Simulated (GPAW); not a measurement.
## A GW chain in GPAW: GeCl2 (2H monolayer)

Aim: the G0W0 gap of GeCl2 (2H monolayer) on PBE, step by step.

Calculated with GPAW 26.7.0; PBE and many-body steps on it, plane waves.

Most raw output is cut from this account.

## 1. Set-up

The cell holds 3 atoms: 1 Ge and 2 Cl. Cell: a = 2.876 Å, b = 2.876 Å, c = 13.800 Å, α = 90.0°, β = 90.0°, γ = 120.0°. Vacuum lies along c.

The start is a generated structure, not a measured one.

## 2. Relaxation

This step: GPAW 26.7.0; DFT, PBE, plane waves, PAW.

Gaps follow bond lengths, so the structure is brought to rest first.

run.py

```python
import json
import numpy as np
from gpaw.mpi import world
from ase import Atoms
from ase.constraints import FixSymmetry
from ase.filters import FrechetCellFilter
from ase.optimize import BFGS
from gpaw import GPAW, PW, FermiDirac

atoms = Atoms(['Ge', 'Cl', 'Cl'],
    cell=[[2.8761118500, 0.0000000000, 0.0000000000],
      [-1.4380559250, 2.4907859262, 0.0000000000],
      [0.0000000000, 0.0000000000, 13.8000000000]],
    scaled_positions=[[0.3333333333, 0.6666666667, 0.5000000000],
      [0.6666666667, 0.3333333333, 0.6017453695],
      [0.6666666667, 0.3333333333, 0.3982546305]],
    pbc=(True, True, False))
atoms.set_constraint(FixSymmetry(atoms))
atoms.calc = GPAW(mode=PW(550),
    xc='PBE',
    kpts={'size': (12, 12, 1), 'gamma': True},
    occupations=FermiDirac(0.02),
    convergence={'density': 1e-5},
    txt='relax.txt')
steps = []
opt = BFGS(FrechetCellFilter(atoms, mask=[1, 1, 0, 0, 0, 1]), logfile='bfgs.log')
opt.attach(lambda: steps.append([atoms.get_potential_energy(), atoms.cell[:], atoms.positions.copy(), atoms.get_forces()]))
converged = opt.run(fmax=0.03, steps=50)
res = {'converged': bool(converged), 'steps': steps, 'cell': atoms.cell[:], 'frac': atoms.get_scaled_positions()}

if world.rank == 0:
    with open('result.json', 'w') as f:
        json.dump(res, f, default=lambda x: x.tolist())
```

Launch:

```bash
$ mpirun -n 8 gpaw python run.py
```

Elapsed: 1.7 min, on 8 MPI ranks of Intel Xeon Platinum 8375C at 2.90GHz (Ice Lake), shared host; peak memory 1.7 GiB.

Relaxation path:

```
step  energy less that of the first step (eV)  largest force (eV/Å)
   1                                   0.0000                9.4825
   2                                  -3.2898                5.7397
   3                                  -5.9418                1.3429
   4                                  -6.5049                0.0378
   5                                  -6.6778                0.6602
   6                                  -6.7451                0.8842
   7                                  -6.8274                1.0048
   8                                  -6.9481                0.9697
   9                                  -7.0765                0.6702
  10                                  -7.1456                0.1954
  11                                  -7.1556                0.0068
  12                                  -7.1555                0.0030
```

The atoms that moved most (Å):

```
atom     dx     dy      dz  length
 Cl3  0.000  0.000  -0.235   0.235
 Cl2  0.000  0.000   0.235   0.235
```

The relaxed structure:

```xyz
3
Lattice="3.7776 0.0000 0.0000 -1.8888 3.2715 0.0000 0.0000 0.0000 13.8000" Properties=species:S:1:pos:R:3
Ge    0.0000    2.1810    6.9000
Cl    1.8888    1.0905    8.5390
Cl    1.8888    1.0905    5.2610
```

## 3. Ground state

The ground-state density comes first.

run.py

```python
import json
import numpy as np
from gpaw.mpi import world
from ase import Atoms
from gpaw import GPAW, PW, FermiDirac

atoms = Atoms(['Ge', 'Cl', 'Cl'],
    cell=[[3.7775511258, 0.0000000000, 0.0000000000],
      [-1.8887755629, 3.2714552390, 0.0000000000],
      [0.0000000000, 0.0000000000, 13.8000000000]],
    scaled_positions=[[0.3333333333, 0.6666666667, 0.5000000000],
      [0.6666666667, 0.3333333333, 0.6187656178],
      [0.6666666667, 0.3333333333, 0.3812343822]],
    pbc=(True, True, False))
calc = GPAW(mode=PW(450),
    xc='PBE',
    kpts={'size': (9, 9, 1), 'gamma': True},
    occupations=FermiDirac(0.001),
    nbands=-7,
    convergence={'density': 1e-6, 'bands': -3},
    maxiter=100,
    txt='gs.txt')
atoms.calc = calc
res = {'energy': atoms.get_potential_energy()}
kpts = calc.get_ibz_k_points()
res['kpts'] = kpts
res['eigenvalues'] = [calc.get_eigenvalues(kpt=k) for k in range(len(kpts))]
res['n_electrons'] = calc.get_number_of_electrons()
calc.write('gs.gpw')

if world.rank == 0:
    with open('result.json', 'w') as f:
        json.dump(res, f, default=lambda x: x.tolist())
```

Launch:

```bash
$ mpirun -n 8 gpaw python run.py
```

Run time: 11 s. Hardware: 8 MPI ranks; peak memory 1.3 GiB; 87 s of CPU time.

This step gave:

```
total energy               : -10.07 eV
gap                        : 3.016 eV
k of the valence top       : 0.2222, -0.1111, 0
k of the conduction bottom : 0.3333, 0.3333, 0
least direct gap           : 3.115 eV
```

The gap is indirect, with the least direct gap 0.10 eV higher.

## 4. Empty states on the mesh, 9×9×1 mesh, 287 bands

The sums over transitions need many empty states on a uniform mesh; this step solves for them.

run.py

```python
import json
import numpy as np
from gpaw.mpi import world
from gpaw import GPAW

calc = GPAW('gs.gpw').fixed_density(kpts={'size': (9, 9, 1), 'gamma': True},
    parallel={'domain': 1, 'band': 1},
    txt='nscf.txt')
calc.diagonalize_full_hamiltonian(nbands=287)
calc.write('full.gpw', mode='all')
res = {}
kpts = calc.get_ibz_k_points()
res['kpts'] = kpts
res['eigenvalues'] = [calc.get_eigenvalues(kpt=k) for k in range(len(kpts))]
res['n_electrons'] = calc.get_number_of_electrons()

if world.rank == 0:
    with open('result.json', 'w') as f:
        json.dump(res, f, default=lambda x: x.tolist())
```

Launch:

```bash
$ mpirun -n 8 gpaw python run.py
```

The job ended after 93 s (8 MPI ranks; peak memory 8.4 GiB; 12 min of CPU time).

Numbers from this step:

- gap: 3.016 eV
- k of the valence top: 0.2222, -0.1111, 0
- k of the conduction bottom: 0.3333, 0.3333, 0
- least direct gap: 3.115 eV
- k points computed: 12
- lowest point of the top converged band, above the valence top: 79.8702 eV

On this mesh the gap is 3.016 eV.

## 5. Screening and self-energy, 9×9×1 mesh, 128 bands, screening to 48 eV

Now the one-shot GW correction: screening in the RPA, then the self-energy of the levels asked for.

This step: G0W0 on PBE, plane waves, PAW.

run.py

```python
import json
import numpy as np
from gpaw.mpi import world
from gpaw.response.g0w0 import G0W0

gw = G0W0('full.gpw',
    filename='gw',
    kpts=[0, 2, 6],
    bands=(7, 11),
    ecut=48,
    nbands=128,
    truncation='2D',
    integrate_gamma='sphere',
    q0_correction=True,
    frequencies={'type': 'nonlinear', 'domega0': 0.15, 'omega2': 15.0},
    eta=0.1,
    nblocksmax=True)
gw.calculate()
res = {mode: {k: v for k, v in r.items() if k != 'sigma_eskwn'}
       for mode, r in gw.all_results.items()}

if world.rank == 0:
    with open('result.json', 'w') as f:
        json.dump(res, f, default=lambda x: x.tolist())
```

Launch:

```bash
$ mpirun -n 8 gpaw python run.py
```

Wall time 3.1 min (8 MPI ranks); peak memory 3.1 GiB; 25 min of CPU time.

Numbers from this step:

- G0W0 gap on the points computed: 4.760 eV
- least direct G0W0 gap on the computed points: 4.894 eV
- Z at the valence top: 0.7562
- Z at the conduction bottom: 0.7719
- starting gap on the mesh: 3.016 eV
- k of the valence top: 0.2222, -0.1111, 0
- k of the conduction bottom: 0.3333, 0.3333, 0

The gap on the mesh goes from 3.02 eV to 4.76 eV, a correction of +1.74 eV.

Limits: finite bands, cutoff and mesh; no spin-orbit coupling. v1 is the top filled band, c1 the lowest empty one. The levels before and after the correction (eV, zero at the valence-band top of each column):

```
           conduction bottom  valence top
Kohn-Sham               3.02         0.00
     G0W0               4.76         0.00
```

```
                         level  energy (eV)
Kohn-Sham  (0.222 -0.111 0) v2       -1.120
Kohn-Sham  (0.222 -0.111 0) v1        0.000
Kohn-Sham  (0.222 -0.111 0) c1        3.723
Kohn-Sham  (0.222 -0.111 0) c2        4.269
Kohn-Sham   (0.333 0.333 0) v2       -0.933
Kohn-Sham   (0.333 0.333 0) v1       -0.099
Kohn-Sham   (0.333 0.333 0) c1        3.016
Kohn-Sham   (0.333 0.333 0) c2        5.028
     G0W0  (0.222 -0.111 0) v2       -1.291
     G0W0  (0.222 -0.111 0) v1        0.000
     G0W0  (0.222 -0.111 0) c1        5.477
     G0W0  (0.222 -0.111 0) c2        6.142
     G0W0   (0.333 0.333 0) v2       -1.151
     G0W0   (0.333 0.333 0) v1       -0.134
     G0W0   (0.333 0.333 0) c1        4.760
     G0W0   (0.333 0.333 0) c2        6.976
```

## 6. Where the time went

Times are wall times on 8 MPI ranks of Intel Xeon Platinum 8375C at 2.90GHz (Ice Lake), shared host, good to a factor of about two.

```
                     step     time  share  memory (GiB)
               relaxation  1.7 min   26 %           1.7
             ground state     11 s    3 %           1.3
 empty states on the mesh     93 s   24 %           8.4
screening and self-energy  3.1 min   47 %           3.1
```

## 7. Results

```json
{
  "PBE gap": "3.02 eV, indirect",
  "G0W0 gap on the mesh": "4.76 eV",
  "GW settings": "9×9×1 mesh, 128 bands, screening to 48 eV, full frequency, Hilbert transform",
  "known limits": "not at the basis limit; no spin-orbit coupling"
}
```

**Reading.** G0W0 moves the gap on the mesh from 3.02 eV to 4.76 eV (+1.74 eV), with Z of 0.76 and 0.77 at the edges. Only 3 of the mesh's irreducible points were corrected, so a valley elsewhere could overtake. The dearest step here is «screening and self-energy». Bands and cutoff are finite, so the gap is not at the basis limit. The miss can reach some tenths of an eV and take either sign; the mesh is an error of its own. These stock PAW sets were not made for GW; the filled d or f shell of Ge lies in the frozen core, which bears on start and correction. In the G0W0 run levels were corrected at 3 k points alone, so a gap called «on the mesh» is the least over those, and an edge elsewhere would be missed. The many-body steps are scalar-relativistic: spin-orbit coupling is not in them.

[Paths, hosts, dates, memory and timing lines, banners, echoed tables and standing remarks are left out of the program output.]

[Logs are printed without paths, hosts, clocks, repeated set-up lines and the standing remarks that a program may print on its own settings, such as how far it seeks lower states.]

[Runs of the session that timed out or met a known fault of the program may be left out.]

[Hosts, paths, dates, database ids (printed as entryN), source tags and the programs' standing remarks are cut or masked in the printed files.]
